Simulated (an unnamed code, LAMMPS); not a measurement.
# How settings change the result for glassy 85GeO2-15Li2O (mol %) (78 atoms), part 2 of 5

Aim: see how far forces, energy, pressure and gap of glassy 85GeO2-15Li2O (mol %) (78 atoms) move when the settings change, and what each change costs. A setting counts as converged where the r.m.s. difference of forces stays under 1 % of the r.m.s. force.

unnamed code; Kohn-Sham DFT, PBE, PAW (set soft_2), plane waves.

The cell: 22 Ge, 8 Li and 48 O. The quench rate of 30 K/ps is many orders above laboratory rates. The starting topology of bonds comes from the classical model. Only the Γ point is sampled in the main run, in a cell whose shortest periodic width is 10 Å.

So far. Step 3 (Plane-wave single point): The r.m.s. force component of 1.1 eV/Å and the pressure of 5.3 GPa set the scale for the differences below.

**4. Functional HSE06**

HSE06 mixes in a quarter of exact exchange at short range, which counters self-interaction, at a higher cost.

This step: Kohn-Sham DFT, HSE06, PAW (set soft_2), plane waves (unnamed code).

File input.yaml:

```yaml
crystal:
  lattice:
    - [10.39453, 0.0, 0.0]
    - [0.0, 10.39453, 0.0]
    - [0.0, 0.0, 10.39453]
  atoms:
    [... the 78 atom lines of step 3 ...]
kpoints:
  mp_grid: { grid: [1, 1, 1] }
hamiltonian:
  xc: hse06
scf:
  occupations: { method: fixed }
output:
  forces: true
  stress: true
  populations: true
  dos:
    method: { smearing: { sigma: 0.1 } }
    de: 0.1
    projected: { site_lists: { Ge: [Ge], Li: [Li], O: [O] } }
  eigenvalues: true
```

On the command line:

```console
$ dft run input.yaml --threads 4 --pin off --max-ram 8192MiB --backend cpu --events-out ev --progress --plain --runs-dir out
```

Output:

```text
Warning: output.stress: scf.convergence.dr2_threshold = 1e-7 eV (the SCF's general default) is looser than the 1.6e-9 eV advised for a printed stress (1e-10 eV for each atom of the cell: 78, of which 16 are counted). What an SCF threshold leaves in a stress goes as its square root, and in the free energy as the threshold itself, and one threshold admits the most on a small cell: [...]
Warning: output.stress: scf.exx.energy_threshold = 1e-6 eV is looser than the 1.6e-7 eV advised for a stress under a hybrid functional (1e-8 eV for each atom of the cell: 78, of which 16 are counted). Every SCF of the exchange loop can meet its threshold on dr2 while the loop round them stops early: [...]
exact exchange: scf.exx.singularity resolves to wigner_seitz, which cuts the screened interaction at the faces of the exchange supercell's Wigner-Seitz cell, so that each pair interacts once, at the shortest of its separations (the periodic images that this leaves out come, [...]
[...]
davidson cushion auto → on  (no smearing: the cushion is to keep the highest requested band from converging to the state above it; pin scf.eigensolver.cushion to override)
Crystal: 78 atoms, lattice volume = 1123.090 Å³
Basis set: ecut = 420 eV, 21975 PW (Γ), exchange–correlation on 144×144×144 points (8 copies of the dense FFT grid, shifted against one another)
Bands: 388, of which v1, the nominal top of the filled ones, is band 310 counted from 1 (309 counted from 0)
Symmetry: 1 space group operations
[...]
k-points: 1
[...]
SCF iter   1: F=—  HF=-123362.149413 eV  |F-HF|=—  |Δ(HF+E_count)|=         —  Δρ=2.82e-3  dr2=1.06e-1  ethr=1.77e-3  ⟨swp⟩=10.0  Hψ=1873  notcnv=0
[...]
SCF iter   5: F=-123362.163872 eV  HF=-123362.163897 eV  |F-HF|=2.50e-5  |Δ(HF+E_count)|=   4.91e-4  Δρ=1.36e-4  dr2=1.38e-4  ethr=1.34e-7  ⟨swp⟩=4.0  Hψ=1060  notcnv=0
SCF 1 stopped early in 5 iterations: F = -123362.163872 eV  dr2 = 1.38e-4
[...]
Exchange kernel: α = 0.2500, screened, ω = 0.2079 Å⁻¹, Wigner–Seitz truncation, v(0) = 923.9889 eV·Å³, q-mesh 1×1×1, nearest image of the exchange supercell L = 10.39 Å, pair-density grid 50×50×50, without the augmentation charges, whose exchange is taken in its separable form (sized by the pseudopotential files, [...]
Frozen-core exchange: fock
SCF iter   1: F=—  HF=-123375.748238 eV  |F-HF|=—  |Δ(HF+E_count)|=         —  Δρ=1.06e-2  dr2=7.12e-1  ethr=2.22e-7  ⟨swp⟩=11.0  Hψ=2245  notcnv=0
[...]
iter 7 solved again at ethr=1.05e-9 eV; its pass at ethr=3.18e-8 eV (dr2=6.50e-6 eV) is discarded
SCF iter   7: F=-123375.657783 eV  HF=-123375.657787 eV  |F-HF|=3.41e-6  |Δ(HF+E_count)|=   5.52e-5  Δρ=2.72e-5  dr2=2.28e-5  ethr=1.05e-9  ⟨swp⟩=3.0  Hψ=1806  notcnv=0
SCF 2 stopped early in 7 iterations: F = -123375.657783 eV  dr2 = 2.28e-5
  Residual-converged pass: ⟨swp⟩=3.0  Hψ=1077  notcnv=0  max |occ|·‖R‖ = 5.0e-6 eV (tolerance 6.7e-6 eV)  dr2=2.30e-5  dr2_onsite=4.57e-7  max |Δocc| = 0.0e0
[...]
hybrid outer 1: dexx = +2.852e-1 eV, tail = 1.16e-3 eV
[...]
Frozen-core exchange: fock
SCF iter   1: F=—  HF=-123375.659338 eV  |F-HF|=—  |Δ(HF+E_count)|=         —  Δρ=1.06e-4  dr2=1.15e-4  ethr=9.34e-7  ⟨swp⟩=5.0  Hψ=941  notcnv=0
[...]
SCF iter   5: F=—  HF=-123375.659337 eV  |F-HF|=—  |Δ(HF+E_count)|=   7.94e-8  Δρ=2.07e-6  dr2=3.28e-8  ethr=1.32e-11  ⟨swp⟩=11.0  Hψ=1276  notcnv=0
SCF iter   6: F=-123375.659337 eV  HF=-123375.659337 eV  |F-HF|=4.25e-9  |Δ(HF+E_count)|=   1.27e-8  Δρ=6.76e-7  dr2=4.84e-9  ethr=1.05e-11 (applied; sched 5.05e-12)  ⟨swp⟩=3.0  Hψ=1057  notcnv=0
SCF 3 converged in 6 iterations: F = -123375.659337 eV  dr2 = 4.84e-9
[...]
hybrid outer 2: dexx = +9.038e-6 eV, tail = 1.37e-7 eV, Δε = 3.37e-3 eV (about 5.80e-5 eV left of the loop's levels), ΔF = 1.33e-2 eV/Å (tail 1.07e-3)
[...]
Frozen-core exchange: fock
SCF iter   1: F=—  HF=-123375.659337 eV  |F-HF|=—  |Δ(HF+E_count)|=         —  Δρ=1.40e-6  dr2=1.55e-8  ethr=1.11e-10  ⟨swp⟩=10.0  Hψ=1094  notcnv=0
[...]
SCF iter   2: F=-123375.659337 eV  HF=-123375.659337 eV  |F-HF|=4.95e-10  |Δ(HF+E_count)|=   4.80e-9  Δρ=3.91e-7  dr2=1.70e-9  ethr=4.90e-12 (applied; sched 2.25e-12)  ⟨swp⟩=3.0  Hψ=882  notcnv=0
SCF 4 converged in 2 iterations: F = -123375.659337 eV  dr2 = 1.70e-9
[...]
hybrid SCF converged: 3 outer / 15 inner (+5 warm-up), last move |dexx| = 4.99e-9 eV, tail = 3.67e-9 eV
Stability not checked: this state was not tested for a lower state beside it, because the functional holds exact exchange (a hybrid, or Hartree-Fock), whose exchange loop this test does not read (fock_operator; see scf.lower_state_search)
Free energy (F): -123375.659337 eV
Frozen-core exchange: fock
[...]
Internal energy: -123375.659337 eV  (E = F + TS)
E sigma→0 (E₀):  -123375.659337 eV
Fermi energy:    2.625013 eV
[...]
Σ components = -123375.659337   (vs F -123375.659337, Δ=0.00e0)
--- Forces (eV/Å), atoms counted from 1 ---
  atom   1  Ge     0.96379755     1.94558014     0.89079128
  atom   2  Ge     0.61699257    -0.66690495    -0.93391864
  atom   3  Ge    -0.15045663    -0.89282733    -0.36225911
  atom   4  Ge    -0.23184149    -0.66431719     0.96976535
[...]
atom  78  O     -0.80915927     1.34247936    -0.28947485
  max |Σ_I F_I| component: 6.10e-5 eV/Å
--- Stress (GPa, compression-positive) ---
        1.194947      -0.686788       0.681663
       -0.686788      -0.338090      -0.971269
        0.681661      -0.971270      -1.999694
  P = ⅓ Tr σ = -0.3809 GPa (-3.809 kbar)
--- Band table (eV) ---
[...]
--- Löwdin populations: 78 sites ---
  site symbol       q [e]
     0     Ge     12.2726
     1     Ge     12.2668
     2     Ge     12.2804
[...]
77      O      6.8059
  spilling = 0.005652 (of n_electrons = 620.000000)
```

The job ended after 5.5 min (4 threads of Arm Neoverse V1, shared host; peak memory 3.5 GiB; 21 min of CPU time).

The program notes that the exchange threshold is loose for the stress and the SCF threshold is loose for the stress.

Forces differ from the reference by 202 meV/Å r.m.s., 18 % of their size; the pressure by -5.6 GPa and the gap by +1.7 eV. It took 5.5 min and 20 cycles; the reference's time can't be set against it, since the two runs asked for unlike analyses.

Read from the output:

```yaml
free_energy: -123375.6593 eV
free_energy_per_atom: -1581.7392 eV/atom
scf_cycles: 20
pressure: -0.3809 GPa
r_m_s_force_component: 1.043 eV/Å
longest_force: 3.534 eV/Å
fermi_energy: 2.625 eV
spacing_of_highest_filled_and_lowest_empty_level: 3.169 eV
spilling_of_the_projection: 0.005652
```

Length of the force by element and coordination:

```
element  coordination  atoms  mean length of the force (eV/Å)  spread  least   most
     Ge           all     22                             2.20   0.820  0.959   3.53
     Ge             4     20                             2.11   0.812  0.959   3.53
     Ge             5      1                             3.24       0   3.24   3.24
     Ge             6      1                             2.81       0   2.81   2.81
     Li           all      8                            0.652   0.271  0.188  0.979
     Li             2      1                            0.188       0  0.188  0.188
     Li             3      2                            0.691   0.288  0.403  0.979
     Li             4      5                            0.729   0.187  0.409  0.975
      O           all     48                             1.55   0.552  0.579   2.73
      O             2     31                             1.49   0.504  0.648   2.73
      O             3     13                             1.78   0.597   1.04   2.67
      O             4      2                             1.59   0.322   1.27   1.91
      O             5      2                            0.845   0.266  0.579   1.11
```

Löwdin charges by element and coordination (they lack the spilled electrons, 0.045 e an atom on average):

| element | coordination | atoms | mean charge (e) | spread | least | most |
| --- | --- | --- | --- | --- | --- | --- |
| Ge | all | 22 | 1.70 | 0.0412 | 1.55 | 1.74 |
| Ge | 4 | 20 | 1.71 | 0.0265 | 1.64 | 1.74 |
| Ge | 5 | 1 | 1.67 | 0 | 1.67 | 1.67 |
| Ge | 6 | 1 | 1.55 | 0 | 1.55 | 1.55 |
| Li | all | 8 | 0.807 | 0.0183 | 0.778 | 0.844 |
| Li | 2 | 1 | 0.844 | 0 | 0.844 | 0.844 |
| Li | 3 | 2 | 0.791 | 0.0129 | 0.778 | 0.804 |
| Li | 4 | 5 | 0.806 | 0.01 | 0.791 | 0.821 |
| O | all | 48 | -0.840 | 0.0734 | -1.12 | -0.773 |
| O | 2 | 31 | -0.806 | 0.0143 | -0.841 | -0.773 |
| O | 3 | 13 | -0.864 | 0.0592 | -1.01 | -0.798 |
| O | 4 | 2 | -0.957 | 0.0879 | -1.04 | -0.869 |
| O | 5 | 2 | -1.08 | 0.0356 | -1.12 | -1.05 |

Density of states as counts of states in windows of 1 eV (from the Fermi level), total and the larger projections:

| from (eV) | to (eV) | total | O p | Ge p | Ge s | O s |
| --- | --- | --- | --- | --- | --- | --- |
| -18 | -17 | 4.6 | 0.0 | 0.5 | 0.1 | 3.7 |
| -17 | -16 | 2.6 | 0.0 | 0.2 | 0.0 | 2.2 |
| -16 | -12 | 0.0 | 0.0 | 0.0 | 0.0 | 0.0 |
| -12 | -11 | 2.0 | 1.2 | 0.1 | 0.6 | 0.1 |
| -11 | -10 | 6.7 | 3.9 | 0.2 | 2.1 | 0.3 |
| -10 | -9 | 10.7 | 6.5 | 0.6 | 2.8 | 0.6 |
| -9 | -8 | 9.1 | 5.8 | 0.9 | 1.8 | 0.5 |
| -8 | -7 | 11.6 | 7.6 | 1.5 | 1.7 | 0.6 |
| -7 | -6 | 16.7 | 12.2 | 3.6 | 0.4 | 0.2 |
| -6 | -5 | 25.7 | 19.2 | 5.6 | 0.2 | 0.3 |
| -5 | -4 | 22.7 | 18.4 | 2.6 | 0.3 | 0.9 |
| -4 | -3 | 45.2 | 39.9 | 2.9 | 0.3 | 1.3 |
| -3 | -2 | 59.0 | 55.8 | 1.4 | 0.1 | 0.6 |
| -2 | -1 | 55.8 | 53.8 | 0.7 | 0.1 | 0.3 |
| -1 | 0 | 20.5 | 19.7 | 0.3 | 0.0 | 0.1 |
| 0 | 1 | 2.5 | 2.4 | 0.0 | 0.0 | 0.0 |
| 1 | 3 | 0.0 | 0.0 | 0.0 | 0.0 | 0.0 |
| 3 | 4 | 2.0 | 0.2 | 0.2 | 0.9 | 0.5 |
| 4 | 5 | 2.2 | 0.4 | 0.4 | 0.9 | 0.4 |

With fixed occupations the program's Fermi level is the highest filled level; weight inside the gap is the broadening of levels at its edges.

Between -26 and -18 eV lie 104 more states.

The stored curve holds about 400 of the 620 electrons; the rest, give or take the few that broadening carries across the Fermi level, lie in deeper levels below its range.

The levels nearest the highest filled one (over half full), pooled over k-points and spins:

| level less the highest filled one (eV) | occupation |
| --- | --- |
| -0.578 | 2 |
| -0.401 | 2 |
| -0.295 | 2 |
| -0.058 | 2 |
| -0.0248 | 2 |
| 0 | 2 |
| 3.17 | 0 |
| 4.74 | 0 |
| 5.08 | 0 |
| 5.32 | 0 |
| 5.36 | 0 |
| 5.82 | 0 |

**5. Accuracy high**

The program's preset is set to high. The cutoff stays at 420 eV, so this doesn't test the plane-wave basis.

This step: Kohn-Sham DFT, PBE, PAW (set soft_2), plane waves (unnamed code).

Edit input.yaml of step 4 so:

```diff
@@ -10,3 +10,3 @@
 hamiltonian:
-  xc: hse06
+  xc: pbe
 scf:
@@ -22 +22,2 @@
   eigenvalues: true
+accuracy: high
```

Output:

```text
[...]
Crystal: 78 atoms, lattice volume = 1123.090 Å³
Basis set: ecut = 420 eV, 21975 PW (Γ), exchange–correlation on 160×160×160 points (8 copies of the dense FFT grid, shifted against one another)
Bands: 388, of which v1, the nominal top of the filled ones, is band 310 counted from 1 (309 counted from 0)
Symmetry: 1 space group operations
[...]
k-points: 1
[...]
SCF iter   1: F=—  HF=-123362.049165 eV  |F-HF|=—  |Δ(HF+E_count)|=         —  Δρ=2.74e-3  dr2=1.03e-1  ethr=1.77e-3  ⟨swp⟩=5.0  Hψ=1383  notcnv=0  defer=76
[...]
SCF iter  11: F=—  HF=-123362.039142 eV  |F-HF|=—  |Δ(HF+E_count)|=   8.72e-9  Δρ=5.04e-7  dr2=2.67e-9  ethr=1.80e-12  ⟨swp⟩=2.0  Hψ=484  notcnv=0
SCF iter  12: F=-123362.039142 eV  HF=-123362.039142 eV  |F-HF|=2.04e-10  |Δ(HF+E_count)|=  2.76e-10  Δρ=1.59e-7  dr2=2.62e-10  ethr=1.00e-12  ⟨swp⟩=5.0  Hψ=1322  notcnv=0
SCF 1 converged in 12 iterations: F = -123362.039142 eV  dr2 = 2.62e-10
[...]
SCF converged after 12 iterations
Free energy (F): -123362.039142 eV
[...]
Internal energy: -123362.039142 eV  (E = F + TS)
E sigma→0 (E₀):  -123362.039142 eV
Fermi energy:    3.822922 eV
[...]
Σ components = -123362.039142   (vs F -123362.039142, Δ=0.00e0)
--- Forces (eV/Å), atoms counted from 1 ---
  atom   1  Ge     0.93466581     2.05680272     0.92058035
  atom   2  Ge     0.46381837    -0.73534053    -0.78458331
  atom   3  Ge     0.25850788    -0.99561217    -0.24549257
  atom   4  Ge     0.08755395    -0.61393201     1.03353562
[...]
atom  78  O     -1.14750730     1.56128797    -0.26820086
  max |Σ_I F_I| component: 9.08e-6 eV/Å
--- Stress (GPa, compression-positive) ---
        6.550077      -0.583245       0.598834
       -0.583245       5.207856      -0.922673
        0.598833      -0.922672       4.003620
  P = ⅓ Tr σ = 5.2539 GPa (52.539 kbar)
--- Band table (eV) ---
[...]
--- Löwdin populations: 78 sites ---
  site symbol       q [e]
     0     Ge     12.3655
     1     Ge     12.3585
     2     Ge     12.3802
[...]
77      O      6.7640
  spilling = 0.005495 (of n_electrons = 620.000000)
```

Elapsed: 22 s, on 4 threads; peak memory 1.6 GiB.

Forces differ from the reference by 0.015 meV/Å r.m.s., 0.0014 % of their size, well within a tolerance of 1 %.

**6. K-mesh 2×2×2**

A denser mesh tests the sampling of the Brillouin zone.

input.yaml, the sections that differ from step 5:

```yaml
kpoints:
  mp_grid: { grid: [2, 2, 2] }
output:
  forces: true
  stress: true
  populations: intrinsic
  dos:
    method: { smearing: { sigma: 0.08 } }
    de: 0.1
    projected: { site_lists: { Ge: [Ge], Li: [Li], O: [O] } }
  eigenvalues: true
# crystal, hamiltonian, scf: as in step 5
# accuracy: removed
```

Output:

```text
[...]
Crystal: 78 atoms, lattice volume = 1123.090 Å³
Basis set: ecut = 420 eV, 21975 PW (Γ), exchange–correlation on 144×144×144 points (8 copies of the dense FFT grid, shifted against one another)
Bands: 388, of which v1, the nominal top of the filled ones, is band 310 counted from 1 (309 counted from 0)
Symmetry: 1 space group operations
[...]
k-points: 8
[...]
SCF iter   1: F=—  HF=-123362.257263 eV  |F-HF|=—  |Δ(HF+E_count)|=         —  Δρ=2.66e-3  dr2=1.01e-1  ethr=1.77e-3  ⟨swp⟩=5.0  Hψ=11071  notcnv=0  defer=607
[...]
SCF iter   8: F=—  HF=-123362.247676 eV  |F-HF|=—  |Δ(HF+E_count)|=   8.03e-7  Δρ=5.40e-6  dr2=3.19e-7  ethr=3.98e-10  ⟨swp⟩=2.0  Hψ=4890  notcnv=0  defer=574
SCF iter   9: F=-123362.247676 eV  HF=-123362.247676 eV  |F-HF|=3.64e-10  |Δ(HF+E_count)|=   1.47e-7  Δρ=2.44e-6  dr2=6.52e-8  ethr=1.61e-11  ⟨swp⟩=12.4  Hψ=15761  notcnv=0
SCF 1 converged in 9 iterations: F = -123362.247676 eV  dr2 = 6.52e-8
[...]
SCF converged after 9 iterations
Free energy (F): -123362.247676 eV
[...]
Internal energy: -123362.247676 eV  (E = F + TS)
E sigma→0 (E₀):  -123362.247676 eV
Fermi energy:    3.823652 eV
[...]
Σ components = -123362.247676   (vs F -123362.247676, Δ=0.00e0)
--- Forces (eV/Å), atoms counted from 1 ---
  atom   1  Ge     0.92858555     2.04130424     0.91763897
  atom   2  Ge     0.46229284    -0.72531931    -0.78504286
  atom   3  Ge     0.26859625    -0.97765307    -0.25221586
  atom   4  Ge     0.10529104    -0.60019679     1.03929830
[...]
atom  78  O     -1.14361404     1.55242405    -0.26208368
  max |Σ_I F_I| component: 1.45e-4 eV/Å
--- Stress (GPa, compression-positive) ---
        6.561757      -0.568756       0.592077
       -0.568755       5.242748      -0.912015
        0.592076      -0.912014       4.051864
  P = ⅓ Tr σ = 5.2855 GPa (52.855 kbar)
--- Band table (eV; the first three rows and the last of 8) ---
[...]
--- intrinsic populations: 78 sites ---
  site symbol       q [e]
     0     Ge     12.3842
     1     Ge     12.3771
     2     Ge     12.3976
[...]
77      O      6.8219
  spilling = 0.000000 (of n_electrons = 620.000000)
```

Run time: 2.8 min. Hardware: 4 threads; peak memory 5.4 GiB.

The program notes that it cut back its work space to fit the memory limit.

Forces differ from the reference by 10 meV/Å r.m.s., 0.94 % of their size, within a tolerance of 1 %; the energy by -2.7 meV/atom and the pressure by +0.032 GPa. It took 2.8 min and 9 cycles; the reference's time can't be set against it, since the two runs asked for unlike analyses.

**7. Cutoff 600 eV**

The basis is enlarged, to see how much basis error the reference still holds. It goes from 420 to 600 eV.

input.yaml, the sections that differ from step 6:

```yaml
kpoints:
  mp_grid: { grid: [1, 1, 1] }
output:
  forces: true
  stress: true
  populations: true
  dos:
    method: { smearing: { sigma: 0.15 } }
    de: 0.1
    projected: { site_lists: { Ge: [Ge], Li: [Li], O: [O] } }
  eigenvalues: true
basis:
  ecutwfc: "600 eV"
# crystal, hamiltonian, scf: as in step 6
```

Output:

```text
[...]
Crystal: 78 atoms, lattice volume = 1123.090 Å³
Basis set: ecut = 600 eV, 37529 PW (Γ), exchange–correlation on 180×180×180 points (8 copies of the dense FFT grid, shifted against one another)
Bands: 388, of which v1, the nominal top of the filled ones, is band 310 counted from 1 (309 counted from 0)
Symmetry: 1 space group operations
[...]
k-points: 1
[...]
SCF iter   1: F=—  HF=-123362.410726 eV  |F-HF|=—  |Δ(HF+E_count)|=         —  Δρ=2.86e-3  dr2=1.04e-1  ethr=1.77e-3  ⟨swp⟩=5.0  Hψ=1386  notcnv=0  defer=76
[...]
SCF iter   8: F=—  HF=-123362.397230 eV  |F-HF|=—  |Δ(HF+E_count)|=   5.36e-7  Δρ=5.47e-6  dr2=3.34e-7  ethr=4.92e-10  ⟨swp⟩=2.0  Hψ=609  notcnv=0  defer=73
SCF iter   9: F=-123362.397230 eV  HF=-123362.397230 eV  |F-HF|=1.17e-8  |Δ(HF+E_count)|=   1.61e-7  Δρ=2.28e-6  dr2=6.04e-8  ethr=1.61e-11  ⟨swp⟩=12.0  Hψ=1940  notcnv=0
SCF 1 converged in 9 iterations: F = -123362.397230 eV  dr2 = 6.04e-8
[...]
SCF converged after 9 iterations
Free energy (F): -123362.397230 eV
[...]
Internal energy: -123362.397230 eV  (E = F + TS)
E sigma→0 (E₀):  -123362.397230 eV
Fermi energy:    3.822629 eV
[...]
Σ components = -123362.397230   (vs F -123362.397230, Δ=0.00e0)
--- Forces (eV/Å), atoms counted from 1 ---
  atom   1  Ge     0.93419605     2.05476189     0.91962146
  atom   2  Ge     0.46511288    -0.73406340    -0.78381913
  atom   3  Ge     0.25378962    -0.99478996    -0.24546924
  atom   4  Ge     0.08571258    -0.61441269     1.03202905
[...]
atom  78  O     -1.14487170     1.55800235    -0.26789234
  max |Σ_I F_I| component: 1.31e-4 eV/Å
--- Stress (GPa, compression-positive) ---
        6.521989      -0.583730       0.599040
       -0.583729       5.180456      -0.921918
        0.599039      -0.921917       3.975407
  P = ⅓ Tr σ = 5.2260 GPa (52.260 kbar)
--- Band table (eV) ---
[...]
--- Löwdin populations: 78 sites ---
  site symbol       q [e]
     0     Ge     12.3662
     1     Ge     12.3591
     2     Ge     12.3808
[...]
77      O      6.7634
  spilling = 0.005525 (of n_electrons = 620.000000)
```

The job ended after 28 s (4 threads; peak memory 2.4 GiB; 1.8 min of CPU time).

Forces differ from the reference by 1.7 meV/Å r.m.s., 0.16 % of their size, well within a tolerance of 1 %; the energy by -4.6 meV/atom and the pressure by -0.028 GPa. It took 28 s and 9 cycles; the reference's time can't be set against it, since the two runs asked for unlike analyses.

(Continued in part 3 of 5.)

[Logs are printed without paths, hosts, clocks, repeated set-up lines and the standing remarks that a program may print on its own settings, such as how far it seeks lower states.]

[Hosts, paths, dates, database ids (printed as entryN), source tags and the programs' standing remarks are cut or masked in the printed files.]
